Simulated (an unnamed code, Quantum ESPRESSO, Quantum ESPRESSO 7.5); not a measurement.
# 1T-SrClI, 2 layers, AB stacking in an electric field

How does 1T-SrClI, 2 layers, AB stacking respond to a gate-like field without added charge?

Calculated with Quantum ESPRESSO 7.5; plane-wave DFT, PBE, GBRV ultrasoft pseudopotentials (geometry and cross-check by the unnamed code with PAW datasets; geometry under PBE-D3(BJ)).

**1. Set-up**

The cell holds 6 atoms: 2 I, 2 Sr and 2 Cl. Its edges and angles: a = 4.265 Å, b = 4.265 Å, c = 27.615 Å, α = 90.0°, β = 90.0°, γ = 120.0°. It derives from SrClI. Vacuum lies along c.

This sheet is a model structure: its symmetry is held, and its stability is not tested here.

**2. Relaxation with the unnamed code**

The geometry comes first, from a plane-wave PAW code, so that the later runs on this slab share one structure.

The input, input.yaml:

```yaml
crystal:
  lattice:
    - [4.265215, 0.0, 0.0]
    - [-2.1326075, 3.6937845426, 0.0]
    - [0.0, 0.0, 27.614956207]
  atoms:
    - { symbol: I, position: [0.6666666667, 0.3333333333, 0.307804218] }
    - { symbol: Sr, position: [0.0, 0.0, 0.3853008811] }
    - { symbol: Cl, position: [0.3333333333, 0.6666666667, 0.4402497694] }
    - { symbol: I, position: [0.0, 0.0, 0.5597502306] }
    - { symbol: Sr, position: [0.3333333333, 0.6666666667, 0.6372468937] }
    - { symbol: Cl, position: [0.6666666667, 0.3333333333, 0.692195782] }
kpoints:
  mp_grid: { grid: [6, 6, 1] }
hamiltonian:
  xc: pbe
  dispersion: d3bj
scf:
  occupations: { method: fermi_dirac, width: 0.05 }
  convergence: { dr2_threshold: 1.0e-08 }
efield:
  axis: 3
  dipole_correction: true
  ramp_position: 0.97
  ramp_width: 0.04
relax:
  f_tol: 0.01
  cell: { fix: [c, alpha, beta] }
output:
  write_potential: true
  write_density: true
  volumetric_format: npy
```

Command:

```
$ dft run input.yaml --threads 4 --pin off --max-ram 8192MiB --backend cpu --events-out ev --progress --plain --runs-dir out
```

Numbers of over 12 decimals in the logs are rounded to 6 here.

The program printed:

```text
Warning: relax.cell: scf.convergence.dr2_threshold = 1e-8 eV is looser than the 6e-10 eV advised for a relaxation that steers and ends on the stress (1e-10 eV for each atom of the cell: 6). What an SCF threshold leaves in a stress goes as its square root, and in the free energy as the threshold itself, and one threshold admits the most on a small cell: [figures from the program's tests cut] Set scf.convergence.dr2_threshold to 6e-10 eV or tighter. The threshold is an SCF's pass mark: one that does not reach it within its budget of iterations ends unconverged, or closes short of it on a stop that the run arms, and scf.convergence.dr2_threshold's page says what that costs each kind of run
Engine: dft, aarch64-unknown-linux-gnu
Pseudopotentials: kind: paw
Pseudopotential: I, paw, valence charge 17, recommended cutoff 420 eV (normal), I.paw
Pseudopotential: Sr, paw, valence charge 10, recommended cutoff 420 eV (normal), Sr.paw
Pseudopotential: Cl, paw, valence charge 7, recommended cutoff 420 eV (normal), Cl.paw
Functional definition: PBE
  parameter kappa = 0.804
  parameter beta = 0.066725
  exchange = pbe_x(kappa = kappa, mu = beta*pi^2/3)
  correlation = pbe_c(beta = beta)
Crystal: 6 atoms, lattice volume = 435.068 Å³
Basis set: ecut = 420 eV, 8439 PW (Γ), exchange–correlation on 60×60×384 points (8 copies of the dense FFT grid, shifted against one another)
Bands: 41, of which v1, the nominal top of the filled ones, is band 34 counted from 1 (33 counted from 0)
Symmetry: 6 space group operations
Space group: P3m1 (ITA 156), of the structure as read, at distance tolerance 7.6e-5 Å
k-points: 7 of 36 (time reversal used)
Non-local potential: I, projectors of the file, l = 0: 2, l = 1: 2, l = 2: 2, l = 3: 2
Non-local potential: Sr, projectors of the file, l = 0: 3, l = 1: 2, l = 2: 2
Non-local potential: Cl, projectors of the file, l = 0: 2, l = 1: 2, l = 2: 2
PAW form: soft (Blöchl's): semilocal exchange-correlation on the pseudo side does not see the compensation charge
PAW one-centre angular grid: I, 590 points (default); XC on 64 Gauss nodes
PAW one-centre angular grid: Sr, 110 points (default); XC on 64 Gauss nodes
PAW one-centre angular grid: Cl, 110 points (default); XC on 64 Gauss nodes
Initial density: superposition of atomic densities (neutral atoms: chi_scale 0, normalization atom), corrected by the library's trained network
Initial wavefunctions: pseudopotential atomic-orbital guess
Functional: x = pbe(κ = 0.804, μ = 0.219515), c = pbe(β = 0.066725)
SCF iter   1: F=—  HF=-24286.592171 eV  |F-HF|=—  |Δ(HF+E_count)|=         —  Δρ=7.17e-4  dr2=2.23e-2  ethr=1.77e-3  p=0.024 e·Å  D=1.01e-2 V/Å  ΔV_dip=-0.28 eV  dr2_dipole=1.07e-2  V_vac-E_F(+/−)=4.40/4.68 eV  ⟨swp⟩=16.3  Hψ=2062  notcnv=0  defer=1
efield: sawtooth ramp at fractional position 0.9700 (set: `efield.ramp_position`, or a place that a band, a saddle search or an elastic batch's reference lends), width 0.0400; the density the first Hamiltonian is built on has a dipole p = 0.024 e·Å; the dipole correction subtracts the counter field D = 1.01e-2 V/Å, which shifts the + side's vacuum level by -0.28 eV against the − side's; the planar-averaged density in the ramp window peaks in size at 7.5e-6 e/Å³
preconditioner: auto → Resta (q_TF=auto, 2.002 Å⁻¹)  ε∞=1.8  [insulator: Δε(μ)=3.477 eV  Ē_g=12.859 eV  σ=0.050 eV  W_gap=1.00  n_scr=70 (ndim 8)  ℏωp=11.8 eV  f_vac=0.511  D(μ)=0.00/eV (n_scr^D=0)  ε∞_Penn≈1.8  vacuum switching on, ρ_ref=1.2e-2 e/Å³]
SCF iter   2: F=—  HF=-24286.594063 eV  |F-HF|=—  |Δ(HF+E_count)|=   1.89e-3  Δρ=8.87e-4  dr2=1.50e-2  ethr=3.28e-5  p=0.088 e·Å  D=3.66e-2 V/Å  ΔV_dip=-1.01 eV  dr2_dipole=1.05e-3  V_vac-E_F(+/−)=4.03/5.04 eV  ⟨swp⟩=3.7  Hψ=668  notcnv=0  defer=13
SCF iter   3: F=—  HF=-24286.591113 eV  |F-HF|=—  |Δ(HF+E_count)|=   2.95e-3  Δρ=3.48e-4  dr2=1.59e-3  ethr=2.20e-5  p=0.073 e·Å  D=3.06e-2 V/Å  ΔV_dip=-0.84 eV  dr2_dipole=9.01e-5  V_vac-E_F(+/−)=4.10/4.95 eV  ⟨swp⟩=2.1  Hψ=340  notcnv=0  defer=13
SCF iter   4: F=—  HF=-24286.591275 eV  |F-HF|=—  |Δ(HF+E_count)|=   1.62e-4  Δρ=2.69e-4  dr2=1.02e-3  ethr=2.34e-6  p=0.089 e·Å  D=3.69e-2 V/Å  ΔV_dip=-1.02 eV  dr2_dipole=2.05e-6  V_vac-E_F(+/−)=4.00/5.02 eV  ⟨swp⟩=3.4  Hψ=671  notcnv=0  defer=13
SCF iter   5: F=—  HF=-24286.590985 eV  |F-HF|=—  |Δ(HF+E_count)|=   2.90e-4  Δρ=9.45e-5  dr2=1.31e-4  ethr=1.50e-6  p=0.086 e·Å  D=3.56e-2 V/Å  ΔV_dip=-0.98 eV  dr2_dipole=5.20e-6  V_vac-E_F(+/−)=4.03/5.01 eV  ⟨swp⟩=2.0  Hψ=385  notcnv=0  defer=13
SCF iter   6: F=—  HF=-24286.590960 eV  |F-HF|=—  |Δ(HF+E_count)|=   2.46e-5  Δρ=2.14e-5  dr2=6.00e-6  ethr=1.92e-7  p=0.086 e·Å  D=3.59e-2 V/Å  ΔV_dip=-0.99 eV  dr2_dipole=1.73e-7  V_vac-E_F(+/−)=4.03/5.02 eV  ⟨swp⟩=2.0  Hψ=355  notcnv=0  defer=13
SCF iter   7: F=—  HF=-24286.590738 eV  |F-HF|=—  |Δ(HF+E_count)|=   2.22e-4  Δρ=1.00e-5  dr2=1.96e-6  ethr=8.83e-9  p=0.086 e·Å  D=3.58e-2 V/Å  ΔV_dip=-0.99 eV  dr2_dipole=4.37e-9  V_vac-E_F(+/−)=4.03/5.02 eV  ⟨swp⟩=3.0  Hψ=633  notcnv=0  defer=13
SCF iter   8: F=—  HF=-24286.590738 eV  |F-HF|=—  |Δ(HF+E_count)|=   3.73e-7  Δρ=2.71e-6  dr2=4.02e-8  ethr=2.89e-9  p=0.086 e·Å  D=3.59e-2 V/Å  ΔV_dip=-0.99 eV  dr2_dipole=5.82e-12  V_vac-E_F(+/−)=4.03/5.02 eV  ⟨swp⟩=2.0  Hψ=354  notcnv=0  defer=13
SCF iter   9: F=-24286.590738 eV  HF=-24286.590738 eV  |F-HF|=1.72e-9  |Δ(HF+E_count)|=   1.88e-8  Δρ=8.86e-7  dr2=4.23e-9  ethr=1.47e-11  p=0.086 e·Å  D=3.59e-2 V/Å  ΔV_dip=-0.99 eV  dr2_dipole=9.21e-14  V_vac-E_F(+/−)=4.03/5.02 eV  ⟨swp⟩=10.6  Hψ=2080  notcnv=0
SCF 1 converged in 9 iterations: F = -24286.590738 eV  dr2 = 4.23e-9
  greatest PAW one-centre occupation: 0.999 electrons in one spin orbital (limit 2), on the I atom at site 3 (counted from 0), in its partial waves of l = 2
relax step   1: F+E_penalty+E_count = -24286.59073794 eV  Δ(F+E_penalty+E_count) = +0.000e0 eV  max|allowed force component| = 3.310e-1 eV/Å  Δτ_max = 0.0000 Å  P = +0.350 GPa  Ω = 435.068 Å³  fix = [c, alpha, beta]  reactions: c -0.787 GPa  (9 SCF iters, accepted)
Crystal: 6 atoms, lattice volume = 461.193 Å³
Basis set: ecut = 420 eV, 9051 PW (Γ), exchange–correlation on 60×60×384 points (8 copies of the dense FFT grid, shifted against one another)
Initial density: handed on by an earlier stage of this run
Initial wavefunctions: those handed on with the density
iter 1 solved again at ethr=9.50e-5 eV; its pass at ethr=3.10e-3 eV (dr2=6.46e-2 eV) is discarded
[...]
relax step   6: F+E_penalty+E_count = -24286.86176661 eV  Δ(F+E_penalty+E_count) = -1.321e-4 eV  max|allowed force component| = 1.290e-3 eV/Å  Δτ_max = 0.0151 Å  P = -0.003 GPa  Ω = 497.530 Å³  energy of the carried Pulay correction = -1.301e-3 eV  fix = [c, alpha, beta]  reactions: c -0.004 GPa  (6 SCF iters, accepted)
Basis set: ecut = 420 eV, 9771 PW (Γ), exchange–correlation on 64×64×384 points (8 copies of the dense FFT grid, shifted against one another)
Initial wavefunctions: pseudopotential atomic-orbital guess (no wavefunctions were taken with the density)
iter 1 solved again at ethr=4.19e-6 eV; its pass at ethr=3.10e-3 eV (dr2=2.85e-3 eV) is discarded
SCF iter   1: F=—  HF=-24286.810208 eV  |F-HF|=—  |Δ(HF+E_count)|=         —  Δρ=6.51e-4  dr2=7.51e-5  ethr=4.19e-6  p=0.162 e·Å  D=5.89e-2 V/Å  ΔV_dip=-1.63 eV  dr2_dipole=2.36e-6  V_vac-E_F(+/−)=3.59/5.22 eV  ⟨swp⟩=3.0  Hψ=2865  notcnv=0
efield: sawtooth ramp at fractional position 0.9700 (set: `efield.ramp_position`, or a place that a band, a saddle search or an elastic batch's reference lends), width 0.0400; the density the first Hamiltonian is built on has a dipole p = 0.162 e·Å; the dipole correction subtracts the counter field D = 5.89e-2 V/Å, which shifts the + side's vacuum level by -1.63 eV against the − side's; the planar-averaged density in the ramp window peaks in size at 5.0e-6 e/Å³
preconditioner: auto → Resta (q_TF=auto, 1.958 Å⁻¹)  ε∞=2.1  [insulator: Δε(μ)=3.476 eV  Ē_g=8.230 eV  σ=0.050 eV  W_gap=1.00  n_scr=82 (ndim 8)  ℏωp=8.8 eV  f_vac=0.556  D(μ)=0.00/eV (n_scr^D=0)  ε∞_Penn≈2.1  vacuum switching on, ρ_ref=4.9e-3 e/Å³]
SCF iter   2: F=—  HF=-24286.845947 eV  |F-HF|=—  |Δ(HF+E_count)|=   3.57e-2  Δρ=3.27e-4  dr2=1.67e-5  ethr=1.11e-7  p=0.163 e·Å  D=5.92e-2 V/Å  ΔV_dip=-1.64 eV  dr2_dipole=6.23e-7  V_vac-E_F(+/−)=3.59/5.22 eV  ⟨swp⟩=3.0  Hψ=520  notcnv=0
SCF iter   3: F=—  HF=-24286.859508 eV  |F-HF|=—  |Δ(HF+E_count)|=   1.36e-2  Δρ=1.34e-4  dr2=4.10e-6  ethr=2.45e-8  p=0.162 e·Å  D=5.90e-2 V/Å  ΔV_dip=-1.63 eV  dr2_dipole=2.00e-8  V_vac-E_F(+/−)=3.59/5.22 eV  ⟨swp⟩=3.0  Hψ=431  notcnv=0
SCF iter   4: F=—  HF=-24286.863283 eV  |F-HF|=—  |Δ(HF+E_count)|=   3.77e-3  Δρ=1.67e-5  dr2=6.59e-7  ethr=6.03e-9  p=0.162 e·Å  D=5.90e-2 V/Å  ΔV_dip=-1.63 eV  dr2_dipole=1.65e-7  V_vac-E_F(+/−)=3.59/5.22 eV  ⟨swp⟩=3.7  Hψ=553  notcnv=0
SCF iter   5: F=—  HF=-24286.863352 eV  |F-HF|=—  |Δ(HF+E_count)|=   6.98e-5  Δρ=2.83e-6  dr2=5.51e-8  ethr=9.69e-10  p=0.162 e·Å  D=5.89e-2 V/Å  ΔV_dip=-1.63 eV  dr2_dipole=1.02e-9  V_vac-E_F(+/−)=3.59/5.22 eV  ⟨swp⟩=2.7  Hψ=515  notcnv=0  defer=2
SCF iter   6: F=-24286.863354 eV  HF=-24286.863354 eV  |F-HF|=4.32e-8  |Δ(HF+E_count)|=   1.73e-6  Δρ=6.85e-7  dr2=5.47e-9  ethr=1.47e-11  p=0.162 e·Å  D=5.89e-2 V/Å  ΔV_dip=-1.63 eV  dr2_dipole=9.50e-10  V_vac-E_F(+/−)=3.59/5.22 eV  ⟨swp⟩=19.1  Hψ=2579  notcnv=0
SCF 7 converged in 6 iterations: F = -24286.863354 eV  dr2 = 5.47e-9
relax step   7: F+E_penalty+E_count = -24286.86335410 eV  Δ(F+E_penalty+E_count) = -1.587e-3 eV  max|allowed force component| = 1.275e-3 eV/Å  Δτ_max = 0.0000 Å  P = +0.001 GPa  Ω = 497.530 Å³  fix = [c, alpha, beta]  reactions: c -0.003 GPa  stress off target by 2.81e-3 GPa on what of the cell is left free  SCF on the basis re-selected at this cell (its energy is not comparable with the rows above)  (6 SCF iters)
basis re-selected at this cell: Δ(F+E_penalty+E_count) = -1.587e-3 eV, ΔP = +0.003 GPa vs the last step (what re-selecting the basis moved, of the pressure what is left beyond the Pulay correction that the steps carried, after the strain that the cell walked since its last selection, with what the two solves' SCF thresholds leave and, on support functions, any second-order correction that the steps lacked; it is no measure of the basis error at this ecutwfc). The dense FFT grid was sized anew with the basis: this SCF ran on 32×32×192 points, the steps before it on 30×30×192, so part of this shift can come from that change (see relax.cell in the input reference). [rest of the remark cut]
WARN: The output density's exchange-correlation potential varies sharply where the density is thin. Do not read a vacuum level from v_tot or v_xc, or from such a field of the output density. On a cell that repeats whose density bears no net charge and no dipole along the vacuum's axis use v_es (v_loc + v_h of the components); under efield.dipole_correction with no amplitude use v_es + v_field, which holds any externa [...]
SCF converged after 6 iterations
Free energy (F): -24286.863354 eV
Harris-Foulkes:  -24286.863354 eV  (|F-HF|=4.32e-8)
Internal energy: -24286.863354 eV  (E = F + TS)
E sigma→0 (E₀):  -24286.863354 eV
Fermi energy:    0.148104 eV
Dipole field:    D = 0.058856 V/Å  (p = 0.161826 e·Å, saw-weighted, corrected)
Work function:   Φ+ = 3.5904 eV   Φ− = 5.2157 eV
Levels:          The Fermi level and band energies are counted from a zero that moves with the ramp; work functions are not
--- Per-component energies (eV) ---
  E_band       = -1454.486660
  E_kinetic    = 1190.625495
  E_local      = -41696.567523  (includes V_loc(G=0)·N_el)
  E_nonlocal   = 280.316858
  E_hartree    = 20254.084533
  E_xc         = -818.293145
  E_vxc        = -826.840267  (∫ρ·V_xc dr)
  E_paw        = -16341.814882  (= ΣΔE_a)
  E_vpaw       = -910.611962  (= ΣTr[D̂ρ^β])
  E_aug_tail   = 0.000148  (compensation charges beyond the density's cutoff)
  E_efield     = 0.004762  (sawtooth field / dipole correction)
  E_vefield    = 0.425234  (∫n·V_field dr)
  E_ewald      = 12845.959642
  E_disp       = -1.179243  (pairwise vdW)
  E_smearing   = -0.000000  (= −TS)
  E_closure    = 0.000000  (closes the sum)
  Σ components = -24286.863354   (vs F -24286.863354, Δ=0.00e0)
--- Forces (eV/Å), atoms counted from 1 ---
  atom   1  I     -0.00000000    -0.00000000     0.00038653
  atom   2  Sr     0.00000000     0.00000000    -0.00016540
  atom   3  Cl     0.00000000     0.00000000     0.00072236
  atom   4  I     -0.00000000    -0.00000000    -0.00127862
  atom   5  Sr     0.00000000     0.00000000     0.00104069
  atom   6  Cl     0.00000000     0.00000000    -0.00072980
  max |Σ_I F_I| component: 2.43e-5 eV/Å
--- Stress (GPa, compression-positive) ---
        0.002809       0.000000       0.000000
        0.000000       0.002809      -0.000000
        0.000000       0.000000      -0.003445
  P = ⅓ Tr σ = 0.0007 GPa (0.007 kbar)
--- Band table (eV; the first three rows and the last of 7) ---
  k-point 0: bands = [... 30 lower, -2.5632, -2.2089, -1.5944, -1.5944, 1.8964, 2.7640, 2.7929, 2.7929, ... 3 higher]
  k-point 1: bands = [... 30 lower, -2.6583, -2.2209, -1.9548, -1.6954, 2.2378, 2.5374, 3.0631, 3.0991, ... 3 higher]
  k-point 2: bands = [... 30 lower, -2.8196, -2.5932, -2.1276, -1.8713, 2.0617, 2.9634, 3.1129, 3.5355, ... 3 higher]
  k-point 6: bands = [... 30 lower, -3.1108, -2.5648, -2.4678, -2.1910, 2.7197, 3.0432, 3.4666, 3.6391, ... 3 higher]
--- Relaxed structure (6 steps of the walk, 6 accepted, 1 SCFs on fresh bases) ---
  F+E_penalty+E_count = -24286.86335410 eV   max|allowed force component| = 1.275e-3 eV/Å   (the final SCF, on the basis selected at the relaxed cell)
  cell:  # Å, volume = 497.5296 Å³
    - [4.561125, 0, 0]
    - [-2.280562, 3.950050, 0]
    - [0, 0, 27.614956207]
  atoms:
    - { symbol: I, position: [0.666667, 0.333333, 0.329786] }
    - { symbol: Sr, position: [3.384774119358108e-18, 0, 0.399427] }
    - { symbol: Cl, position: [0.333333, 0.666667, 0.445672] }
    - { symbol: I, position: [-1.363018229451283e-18, 0, 0.554062] }
    - { symbol: Sr, position: [0.333333, 0.666667, 0.623212] }
    - { symbol: Cl, position: [0.666667, 0.333333, 0.670389] }
```

Elapsed: 20 s, on 4 threads of Arm Neoverse V2, shared host; peak memory 0.86 GiB; 75 s of CPU time.

Relaxation path:

```tsv
step	energy less that of the first step (eV)	largest force component (eV/Å)	pressure (GPa)	volume (Å³)
1	0.0000	0.3310	0.35	435.07
2	-0.1878	0.0516	0.33	461.19
3	-0.2526	0.1193	0.06	482.85
4	-0.2665	0.1284	0.06	494.47
5	-0.2709	0.0111	-0.01	498.54
6	-0.2710	0.0013	0.00	497.53
7*	-0.2726	0.0013	0.00	497.53
```

Relaxation steps marked * repeat the geometry before them on a plane-wave basis chosen anew for their cell, so energy and pressure can jump there.

```tsv
cell as run	before	after	change
a (Å)	4.265	4.561	+6.9 %
b (Å)	4.265	4.561	+6.9 %
```

The atoms that moved most (Å, along periodic axes as changes of fractional coordinates times the final cell, across vacuum about the mean position):

```tsv
atom	dx	dy	dz	length
I1	0.000	0.000	0.607	0.607
Cl6	0.000	0.000	-0.602	0.602
Sr2	0.000	0.000	0.390	0.390
Sr5	0.000	0.000	-0.388	0.388
I4	0.000	0.000	-0.157	0.157
Cl3	0.000	0.000	0.150	0.150
```

Final coordinates:

```xyz
6
Lattice="4.5611 0.0000 0.0000 -2.2806 3.9500 0.0000 0.0000 0.0000 27.6150" Properties=species:S:1:pos:R:3
I     2.2806    1.3167    9.1070
Sr    0.0000    0.0000   11.0302
Cl    0.0000    2.6334   12.3072
I     0.0000    0.0000   15.3004
Sr    0.0000    2.6334   17.2100
Cl    2.2806    1.3167   18.5128
```

This step gave:

| Item | Value |
| --- | --- |
| free energy | -24286.8634 eV |
| Fermi energy | 0.1481 eV |
| gap by band count | 3.491 eV |
| symmetry operations | 6 |
| dipole along the normal | 0.1618 e·Å |
| vacuum level at the upper face over a Fermi level inside the gap | 3.590 eV |
| vacuum level at the lower face over a Fermi level inside the gap | 5.216 eV |

(Part 1 of 6 ends here.)

[Logs are printed without paths, hosts, clocks, repeated set-up lines and the standing remarks that a program may print on its own settings, such as how far it seeks lower states.]

[Hosts, paths, dates, database ids (printed as entryN), source tags and the programs' standing remarks are cut or masked in the printed files.]

[Maps of the electrostatic potential energy from the unnamed code leave out the sawtooth potential of an applied field or a dipole correction, so their vacuum need not be flat; planar profiles and work functions include it.]
